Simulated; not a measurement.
# GeCl2 (model cell, started as CdI2 type): following an unstable mode

Aim: this structure of GeCl2 (model cell, started as CdI2 type) is to be tested for unstable modes, and one is followed downhill.

Method: DFT PBEsol, scalar-relativistic, plane waves, PAW.

The structure was built from a prototype and need not be the compound's stable phase.

## (1) The starting structure

Symmetry: P-3m1, No. 164, trigonal system. The conventional cell has a = 3.852 Å, b = 3.852 Å, c = 6.294 Å, α = 90.00°, β = 90.00°, γ = 120.00°. Nearest to Ge lie 6 Cl at 2.66 Å. Nearest to Cl lie 3 Ge at 2.66 Å. Farther neighbours and most contacts between anions are not listed.

Coordinates:

```cif
data_structure
_symmetry_space_group_name_H-M 'P 1'
_symmetry_Int_Tables_number 1
_cell_length_a 3.8520
_cell_length_b 3.8520
_cell_length_c 6.2937
_cell_angle_alpha 90.000
_cell_angle_beta 90.000
_cell_angle_gamma 120.000
_cell_volume 80.87
loop_
_atom_site_label
_atom_site_type_symbol
_atom_site_fract_x
_atom_site_fract_y
_atom_site_fract_z
_atom_site_occupancy
Ge1 Ge 0.00000 0.00000 0.00000 1
Cl2 Cl 0.33333 0.66667 0.23315 1
Cl3 Cl 0.66667 0.33333 0.76685 1
```

## (2) Response at finite wavevector

The cell comes from relaxations at this level that are not shown. Stability and thermal properties need the whole zone. Linear response on a 3×3×2 q mesh gives force constants as far as a supercell of that size would, and the tensors from the zone-centre run are typed in so that the long-range dipole term is interpolated apart.

Input file input.yaml:

```yaml
crystal:
  lattice:
    - [3.8520090793, 0.0, 0.0]
    - [-1.9260045396, 3.3359377183, 0.0]
    - [0.0, 0.0, 6.293730571]
  atoms:
    - { symbol: Ge, position: [0.0, 0.0, 0.0] }
    - { symbol: Cl, position: [0.3333333333, 0.6666666667, 0.2331499214] }
    - { symbol: Cl, position: [0.6666666667, 0.3333333333, 0.7668500786] }
kpoints:
  mp_grid: { grid: [9, 9, 4] }
hamiltonian:
  xc: pbesol
scf:
  occupations: { method: fixed }
output:
  eigenvalues: true
phonons:
  method: dfpt
  qmesh: [3, 3, 2]
  temperatures: { t_max: 1000, t_step: 50 }
  qpath:
    path:
      - [[0.0, 0.0, 0.0], [0.5, 0.0, 0.0], [0.33333333, 0.33333333, 0.0], [0.0, 0.0, 0.0], [0.0, 0.0, 0.5], [0.5, 0.0, 0.5], [0.33333333, 0.33333333, 0.5], [0.0, 0.0, 0.5]]
      - [[0.5, 0.0, 0.5], [0.5, 0.0, 0.0]]
      - [[0.33333333, 0.33333333, 0.5], [0.33333333, 0.33333333, 0.0]]
    npoints: 10
  non_analytic_term:
    high_frequency_dielectric_tensor: [[5.1691, 0.0, 0.0], [0.0, 5.1691, 0.0], [0.0, 0.0, 3.075]]
    born_effective_charges:
      - { species: Ge, tensor: [[4.2456, 0.0, 0.0], [0.0, 4.2456, 0.0], [0.0, 0.0, 1.345]] }
      - { species: Cl, tensor: [[-2.1228, 0.0, 0.0], [0.0, -2.1228, 0.0], [0.0, 0.0, -0.6725]] }
      - { species: Cl, tensor: [[-2.1228, 0.0, 0.0], [0.0, -2.1228, 0.0], [0.0, 0.0, -0.6725]] }
    source: "zone-centre run at this cell"
```

Command:

```
$ dft run input.yaml --threads 4 --pin off --max-ram 7168MiB --backend cpu --events-out ev --progress --plain --runs-dir out
```

Numbers of over 12 decimals in the logs are rounded to 6 here.

Log:

```text
Warning: phonons: the dynamical matrix that this run interpolates holds no multipole term above the dipole-dipole one, and a site of this crystal is no centre of inversion, so its interpolated transverse optical and acoustic branches and sound speeds can stay off near Gamma, and the density of states and the thermodynamics with them. What a run solves at a wave vector of phonons.qpoints, Gamma apart, where the deck admits one, is free of this, and under fd what a larger phonons.supercell samples
Engine: dft, aarch64-unknown-linux-gnu
Pseudopotentials: kind: paw
Pseudopotential: Ge, paw, valence charge 14, recommended cutoff 420 eV (normal), Ge.paw
Pseudopotential: Cl, paw, valence charge 7, recommended cutoff 420 eV (normal), Cl.paw
Functional definition: PBEsol
  exchange = pbesol_x
  correlation = pbesol_c
Crystal: 3 atoms, lattice volume = 80.875 Å³
Basis set: ecut = 420 eV, 1581 PW (Γ), exchange–correlation on 54×54×90 points (8 copies of the dense FFT grid, shifted against one another)
Bands: 18, of which v1, the nominal top of the filled ones, is band 14 counted from 1 (13 counted from 0)
Symmetry: 12 space group operations
k-points: 43 of 324
Non-local potential: Ge, projectors of the file, l = 0: 2, l = 1: 2, l = 2: 3, l = 3: 1
Non-local potential: Cl, projectors of the file, l = 0: 2, l = 1: 2, l = 2: 2
PAW form: soft (Blöchl's): semilocal exchange-correlation on the pseudo side does not see the compensation charge
PAW frozen core: Ge, regenerated for the run's functional, and the local potential with it (the file was generated under x = pbe(κ = 0.804, μ = 0.219515), c = pbe(β = 0.066725))
PAW frozen core: Cl, regenerated for the run's functional, and the local potential with it (the file was generated under x = pbe(κ = 0.804, μ = 0.219515), c = pbe(β = 0.066725))
PAW one-centre angular grid: Ge, 590 points (default); XC on 64 Gauss nodes
PAW one-centre angular grid: Cl, 110 points (default); XC on 64 Gauss nodes
Initial density: superposition of atomic densities (neutral atoms: chi_scale 0, normalization atom), corrected by the library's trained network
Initial wavefunctions: pseudopotential atomic-orbital guess
Functional: x = pbesol(κ = 0.804, μ = 0.123457), c = pbesol(β = 0.046)
SCF iter   1: F=—  HF=-6377.374193 eV  |F-HF|=—  |Δ(HF+E_count)|=         —  Δρ=3.33e-3  dr2=1.50e-2  ethr=1.77e-3  ⟨swp⟩=4.4  Hψ=3277  notcnv=0  defer=45
preconditioner: auto → Resta (q_TF=auto, 2.286 Å⁻¹)  ε∞=3.8  [insulator: Δε(μ)=2.298 eV  Ē_g=10.533 eV  n_scr=22 (ndim 8)  ℏωp=17.5 eV  f_vac=0.151  ε∞_Penn≈3.8]
SCF iter   2: F=—  HF=-6377.369095 eV  |F-HF|=—  |Δ(HF+E_count)|=   5.10e-3  Δρ=1.20e-3  dr2=1.48e-3  ethr=5.36e-5  ⟨swp⟩=2.4  Hψ=1471  notcnv=0  defer=83
SCF iter   3: F=—  HF=-6377.369094 eV  |F-HF|=—  |Δ(HF+E_count)|=   1.78e-6  Δρ=3.79e-4  dr2=9.28e-5  ethr=5.28e-6  ⟨swp⟩=3.0  Hψ=1466  notcnv=0  defer=83
SCF iter   4: F=—  HF=-6377.369172 eV  |F-HF|=—  |Δ(HF+E_count)|=   7.86e-5  Δρ=1.53e-4  dr2=1.96e-5  ethr=3.32e-7  ⟨swp⟩=2.0  Hψ=1373  notcnv=0  defer=64
SCF iter   5: F=—  HF=-6377.369195 eV  |F-HF|=—  |Δ(HF+E_count)|=   2.31e-5  Δρ=4.32e-5  dr2=2.82e-6  ethr=6.98e-8  ⟨swp⟩=2.0  Hψ=1375  notcnv=0  defer=17
SCF iter   6: F=—  HF=-6377.369199 eV  |F-HF|=—  |Δ(HF+E_count)|=   3.89e-6  Δρ=2.01e-5  dr2=5.41e-7  ethr=1.01e-8  ⟨swp⟩=2.8  Hψ=1371  notcnv=0  defer=13
SCF iter   7: F=—  HF=-6377.369199 eV  |F-HF|=—  |Δ(HF+E_count)|=   1.04e-7  Δρ=4.55e-6  dr2=2.90e-8  ethr=1.93e-9  ⟨swp⟩=2.3  Hψ=1132  notcnv=0  defer=15
SCF iter   8: F=—  HF=-6377.369199 eV  |F-HF|=—  |Δ(HF+E_count)|=   6.31e-8  Δρ=1.40e-6  dr2=2.79e-9  ethr=1.04e-10  ⟨swp⟩=2.2  Hψ=1249  notcnv=0  defer=18
SCF iter   9: F=—  HF=-6377.369199 eV  |F-HF|=—  |Δ(HF+E_count)|=   4.83e-9  Δρ=2.72e-7  dr2=9.15e-11  ethr=9.96e-12  ⟨swp⟩=2.6  Hψ=1273  notcnv=0  defer=19
SCF iter  10: F=-6377.369199 eV  HF=-6377.369199 eV  |F-HF|=6.37e-12  |Δ(HF+E_count)|=  1.46e-10  Δρ=3.46e-8  dr2=1.20e-12  ethr=1.00e-12  ⟨swp⟩=9.2  Hψ=4581  notcnv=0
SCF 1 converged in 10 iterations: F = -6377.369199 eV  dr2 = 1.20e-12
  greatest PAW one-centre occupation: 0.999 electrons in one spin orbital (limit 2), on the Ge atom at site 0 (counted from 0), in its partial waves of l = 2
NSCF: frozen V_eff on 43 k-points
NSCF: frozen V_eff on 95 k-points
DFPT response loops at q = (0, 0, 0) (fractional): preconditioner auto → none (the input reference at scf.mixing.eps_inf says where Resta's filter doesn't serve); β = 0.50; Broyden in place of MSR1
NSCF: frozen V_eff on 190 k-points
DFPT response loops at q = (0, 0, -0.5) (fractional): mixed as the last ones told, above
NSCF: frozen V_eff on 360 k-points
DFPT response loops at q = (0, 0.333333, 0) (fractional): mixed as the last ones told, above
NSCF: frozen V_eff on 360 k-points
DFPT response loops at q = (0, 0.333333, -0.5) (fractional): mixed as the last ones told, above
NSCF: frozen V_eff on 342 k-points
DFPT response loops at q = (0.333333, 0.333333, 0) (fractional): mixed as the last ones told, above
NSCF: frozen V_eff on 342 k-points
DFPT response loops at q = (0.333333, 0.333333, -0.5) (fractional): mixed as the last ones told, above
WARN: phonons: 15 modes above zero would be rigid motions if what is in doubt were free, and are counted in the zero-point energy, free energy, entropy and heat capacity. With what each adds to F at 1000 K, by the weight of its row in the mesh: 3.02 cm⁻¹ (-0.000 eV; rigid weight 1.000, of which rotation 0.000), 3.02 cm⁻¹ (-0.000 eV; rigid weight 1.000, of which rotation 0.000), 5.60 cm⁻¹ (-0.000 eV; rigid weight 1.000, of which rotation 0.000), 5.66 cm⁻¹ (-0.000 eV; rigid weight 0.999, of which rotation 0.000), 5.66 cm⁻¹ (-0.000 eV; rigid weight 0.999, of which rotation 0.000), 7.64 cm⁻¹ (-0.000 eV; [rest of the remark cut]
SCF converged after 10 iterations
Free energy (F): -6377.369199 eV
Harris-Foulkes:  -6377.369199 eV  (|F-HF|=6.37e-12)
Internal energy: -6377.369199 eV  (E = F + TS)
E sigma→0 (E₀):  -6377.369199 eV
Fermi energy:    2.767100 eV
--- Per-component energies (eV) ---
  E_band       = -261.653391
  E_kinetic    = 428.578284
  E_local      = -3634.274923  (includes V_loc(G=0)·N_el)
  E_nonlocal   = 470.895194
  E_hartree    = 1535.241090
  E_xc         = -285.493777
  E_vxc        = -305.206602  (∫ρ·V_xc dr)
  E_paw        = -3254.090511  (= ΣΔE_a)
  E_vpaw       = -292.128041  (= ΣTr[D̂ρ^β])
  E_aug_tail   = 0.000513  (compensation charges beyond the density's cutoff)
  E_ewald      = -1639.299870
  E_core_change = 1.074800  (= ΣΔE_core)
  E_smearing   = -0.000000  (= −TS)
  E_closure    = -0.000000  (closes the sum)
  Σ components = -6377.369199   (vs F -6377.369199, Δ=0.00e0)
--- Band table (eV; the first three rows and the last of 43) ---
  k-point 0: bands = [... 10 lower, 0.7727, 0.7727, 1.1010, 1.7132, 5.2540, 6.7128, 6.7128, 10.2893]
  k-point 1: bands = [... 10 lower, 0.7036, 0.7992, 0.7992, 2.1187, 5.1882, 6.6791, 6.6791, 10.6028]
  k-point 2: bands = [... 10 lower, 0.6902, 0.8172, 0.8172, 2.3716, 5.1193, 6.6461, 6.6461, 11.1606]
  k-point 42: bands = [... 10 lower, -0.8340, 0.8658, 0.8658, 2.7671, 7.0480, 7.0480, 7.7252, 11.6616]
--- Phonons (Γ-DFPT): 4 representative perturbations + reference (Σ response iterations 14) ---
  ASR residual: 5.541e-5 → 0.000e0 eV/Å²; symmetrization residual: 4.152e-6 eV/Å²
  ASR residual per site (eV/Å²): 5.54e-5 4.04e-5 4.04e-5
  Γ frequencies (cm⁻¹): 0.00 0.00 0.00 51.58 51.58 159.07 159.07 197.11 238.61
--- Phonons (arbitrary-q DFPT): 6 irreducible q on the 3×3×2 mesh ---
  q = [0.0000, 0.0000, 0.0000] (star 1, of the zone-centre solve; hermiticity 1.11e-6, symmetrization 8.58e-11): -0.00 -0.00 -0.00 51.58 51.58 159.07 159.07 197.11 238.61
  q = [0.0000, 0.0000, -0.5000] (star 1, 4 solved perturbations in 276 linear systems a pass and spin channel, the states on 95 of 324 k-point pairs; hermiticity 9.69e-7, symmetrization 1.26e-9): 9.26 9.26 18.19 55.26 55.26 158.37 158.37 195.71 259.25
  q = [0.0000, 0.3333, 0.0000] (star 6, 6 solved perturbations on 180 of 324 k-point pairs; hermiticity 1.12e-6, symmetrization 1.01e-10): -37.64 15.09 62.18 75.99 98.59 150.55 182.22 192.74 234.91
  q = [0.0000, 0.3333, -0.5000] (star 6, 6 solved perturbations on 180 of 324 k-point pairs; hermiticity 1.42e-6, symmetrization 1.07e-10): -40.87 10.64 62.03 77.19 97.58 151.04 184.50 192.66 225.71
  q = [0.3333, 0.3333, 0.0000] (star 2, 4 solved perturbations in 476 linear systems a pass and spin channel, the states on 171 of 324 k-point pairs; hermiticity 2.32e-6, symmetrization 1.04e-6): -79.92 63.30 100.48 100.48 121.33 121.33 181.24 181.24 195.15
  q = [0.3333, 0.3333, -0.5000] (star 2, 4 solved perturbations in 476 linear systems a pass and spin channel, the states on 171 of 324 k-point pairs; hermiticity 1.44e-6, symmetrization 6.56e-7): -77.55 64.55 102.60 102.60 122.56 122.56 181.44 181.44 194.66
  sum rule: each row above includes the acoustic sum rule's correction from the zone centre's row sums; it moved no ω² by more than (0.56 cm⁻¹)²
  mesh force constants: q→R imaginary residual 0.00e0; ASR residual 5.541e-5 → 0.000e0 eV/Å²; symmetrization residual 3.109e-15 eV/Å²
  interpolated dispersion: 94 rows × 9 modes
  density of states and harmonic sums: on the 18×18×10 q-mesh, interpolated from the force constants of a 3×3×2 supercell (with the dipole–dipole term of supplied tensors)
  largest difference from the sums on the solved wave vectors: F 9.05e-3 eV, S 3.81e-5 and C_V 2.15e-5 eV/K
  zero-point energy: 0.064623 eV/cell   skipped modes (ω ≤ 0): 267, of them read as no rigid motion or as one in doubt: 264 (8.043e-1 modes/cell left out, lowest -88.88 cm⁻¹)   rigid motions above zero, counted: 15   left out of the sums: 8.95e-2 of the cell's modes: C_V's classical limit lies that fraction below 3 k_B per atom; for a crystal, a wire or a layer, F and S can be off by more, and a phonons.interpolated_qmesh denser along its periods is the remedy for the sampling
```

Elapsed: 2.3 min, on 4 threads of Arm Neoverse V1, shared host; peak memory 0.9 GiB.

Reading the cycles: dr2 is the Hartree energy of the density residual (eV), the measure of convergence; HF is the Harris–Foulkes estimate of the energy, which meets the free energy F at convergence.

This step gave:

```
gap on the k-mesh                                       : 2.352 eV
volume per atom                                         : 26.96 Å³
sum-rule residual before enforcement                    : 5.54e-5 eV/Å²
lowest frequency on the path                            : -88.88 cm⁻¹
point group                                             : -3m
highest frequency on the path or at a solved wavevector : 259.2 cm⁻¹
highest optical mode at the zone centre (no LO-TO term) : 238.6 cm⁻¹
lowest optical zone-centre mode                         : 51.58 cm⁻¹
lowest mode on the q mesh (acoustic modes at Γ apart)   : -79.92 cm⁻¹
```

Frequencies (cm⁻¹) solved at each irreducible wavevector; negative means imaginary. Frequencies by wavevector, by row:

```tsv
q in reciprocal lattice units	star	mode 1	mode 2	mode 3	mode 4	mode 5	mode 6	mode 7	mode 8	mode 9
0 0 0	1	0	0	0	51.6	51.6	159.1	159.1	197.1	238.6
0 0 -0.5	1	9.3	9.3	18.2	55.3	55.3	158.4	158.4	195.7	259.2
0 0.3333 0	6	-37.6	15.1	62.2	76	98.6	150.6	182.2	192.7	234.9
0 0.3333 -0.5	6	-40.9	10.6	62	77.2	97.6	151	184.5	192.7	225.7
0.3333 0.3333 0	2	-79.9	63.3	100.5	100.5	121.3	121.3	181.2	181.2	195.2
0.3333 0.3333 -0.5	2	-77.5	64.5	102.6	102.6	122.6	122.6	181.4	181.4	194.7
```

Interpolated from a 3×3×2 q mesh, with the LO-TO term (at Γ the limit along the path; where Γ stands inside the path, tables give the limit on arrival). The phonon branches at the labelled points (cm⁻¹):

```tsv
point	branch 1	branch 2	branch 3	branch 4	branch 5	branch 6	branch 7	branch 8	branch 9
Γ	0	0	0	52	159	159	197	239	249
halfway	14	44	48	80	110	150	191	203	241
M	-84	-60	54	77	107	155	164	205	223
halfway	-79	57	62	91	107	141	166	200	210
K	-80	63	100	100	121	121	181	181	195
halfway	34	48	66	92	105	132	189	199	233
Γ	0	0	0	52	159	159	197	239	249
halfway	7	7	13	53	53	159	159	196	259
A	9	9	18	55	55	158	158	196	259
halfway	-12	47	48	80	112	150	188	202	223
L	-89	-59	56	79	106	155	165	208	219
halfway	-80	58	64	92	108	142	168	201	207
H	-78	65	103	103	123	123	181	181	195
halfway	30	50	68	91	109	130	187	207	214
A	9	9	18	55	55	158	158	196	259
jump to L	-89	-59	56	79	106	155	165	208	219
halfway	-86	-59	55	78	107	155	164	206	221
M	-84	-60	54	77	107	155	164	205	223
jump to H	-78	65	103	103	123	123	181	181	195
halfway	-79	64	102	102	122	122	181	181	195
K	-80	63	100	100	121	121	181	181	195
```

The phonon branches as a text plot (rows in cm⁻¹):

```
    252 |***               **********                 ***
    237 |** ***           * ***      *               *
    223 |  *   ****      * *          ******        *    ****
    208 |   *   ****   **             *   ****    ***    ****
    194 |*******   ***********************   ************    ****
    179 |     *     *****            *  **    *****  *       ****
    165 |*     *****          *******     ****        *******
    150 |**********        ***      *********        *** ****
    136 |  *       *      **        **       **     ***
    121 |   *       ******                     *****         ****
    107 |     *************           *  ***********     ********
     92 |    *     ** *****            **   *** ****   *
     78 |     ******    **         *  * **** *    ***    ****
     63 |   *****  *****  **            ** *******  **       ****
     49 |****    **     ****************  * *     ***********
     34 | ****            ***       ** *              *
     20 |****            * ***   *****             ******
      5 |*                   *******                   **
     -9 |                             *
    -24 |    **   *
    -38 |     *         *              **
    -53 |      ***                       ***      *      ****
    -67 |      *       *                 *       *
    -82 |       *******                   *******        ********
         Γ      M    K        Γ   A       L    H       A|L M|H  K
```

Symmetry leaves 6 wavevectors to solve. The lowest mode among them, the acoustic zeros apart, lies at q = (0.333, 0.333, 0) and is imaginary, 79.9i cm⁻¹, so the energy falls along it. Between them the interpolated path dips to 89i cm⁻¹.

## (3) The mode frozen in, largest atomic shift 0 Å

The mode followed lies at q = (0, 0.333, 0) with frequency 37.6i cm⁻¹, one of the unstable modes though not the softest. At small amplitude the distorted cell has space group no. 2 by a symmetry search on the positions. The undistorted cell that holds it gives the zero of energy on the same k mesh.

System of this step: GeCl2 (model cell, started as CdI2 type). It takes space group P-3m1 (No. 164, trigonal). The conventional cell has a = 3.852 Å, b = 3.852 Å, c = 6.294 Å, α = 90.00°, β = 90.00°, γ = 120.00°. Nearest to Ge lie 6 Cl at 2.66 Å. Nearest to Cl lie 3 Ge at 2.66 Å. Farther neighbours and most contacts between anions are not listed.

Input file input.yaml:

```yaml
crystal:
  lattice:
    - [-3.8520090793, 0.0, 0.0]
    - [0.0, 0.0, -6.293730571]
    - [-1.9260045396, -10.0078131548, 0.0]
  atoms:
    - { symbol: Ge, position: [0.6666666667, 1.0, 0.6666666667] }
    - { symbol: Ge, position: [0.3333333333, 1.0, 0.3333333333] }
    - { symbol: Ge, position: [0.0, 1.0, 1.0] }
    - { symbol: Cl, position: [0.7777777778, 0.7668500786, 0.4444444444] }
    - { symbol: Cl, position: [0.4444444444, 0.7668500786, 0.1111111111] }
    - { symbol: Cl, position: [0.1111111111, 0.7668500786, 0.7777777778] }
    - { symbol: Cl, position: [0.2222222222, 0.2331499214, 0.5555555556] }
    - { symbol: Cl, position: [0.8888888889, 0.2331499214, 0.2222222222] }
    - { symbol: Cl, position: [0.5555555556, 0.2331499214, 0.8888888889] }
kpoints:
  mp_grid: { grid: [6, 4, 6] }
hamiltonian:
  xc: pbesol
scf:
  occupations: { method: gaussian, width: 0.02 }
output:
  forces: true
  stress: true
  eigenvalues: true
```

Log:

```text
[...]
Crystal: 9 atoms, lattice volume = 242.624 Å³
Basis set: ecut = 420 eV, 4723 PW (Γ), exchange–correlation on 54×90×144 points (8 copies of the dense FFT grid, shifted against one another)
Bands: 51, of which v1, the nominal top of the filled ones, is band 42 counted from 1 (41 counted from 0)
Symmetry: 12 space group operations
[...]
k-points: 47 of 144
[...]
k-point 0: bands = [... 38 lower, 1.1011, 1.7131, 2.3881, 2.3881, 5.2539, 6.0569, 6.0569, 6.7127, ... 4 higher]
  k-point 1: bands = [... 38 lower, 1.0981, 1.8875, 2.2664, 2.4981, 5.3604, 5.9922, 6.1067, 6.6421, ... 4 higher]
  k-point 2: bands = [... 38 lower, 1.0866, 2.1787, 2.1927, 2.5310, 5.6223, 5.9377, 6.1322, 6.5121, ... 4 higher]
  k-point 46: bands = [... 38 lower, 0.8965, 2.1167, 2.3014, 2.6378, 6.3641, 6.5251, 6.8493, 7.1566, ... 4 higher]
[key lines of the parts left out:]
SCF converged after 7 iterations
Free energy (F): -19132.107222 eV
Fermi energy:    3.943196 eV
P = ⅓ Tr σ = 0.0030 GPa (0.030 kbar)
```

The job ended after 7.9 s (4 threads; peak memory 0.84 GiB).

This step gave:

- pressure: 0.003007 GPa
- energy from the undistorted cell: 0 meV/atom

At this level the gap is 2.35 eV on the k-mesh of the self-consistent run, which can miss the band edges.

[end of part 1 of 2]

[Logs are printed without paths, hosts, clocks, repeated set-up lines and the standing remarks that a program may print on its own settings, such as how far it seeks lower states.]

[Hosts, paths, dates, database ids (printed as entryN), source tags and the programs' standing remarks are cut or masked in the printed files.]
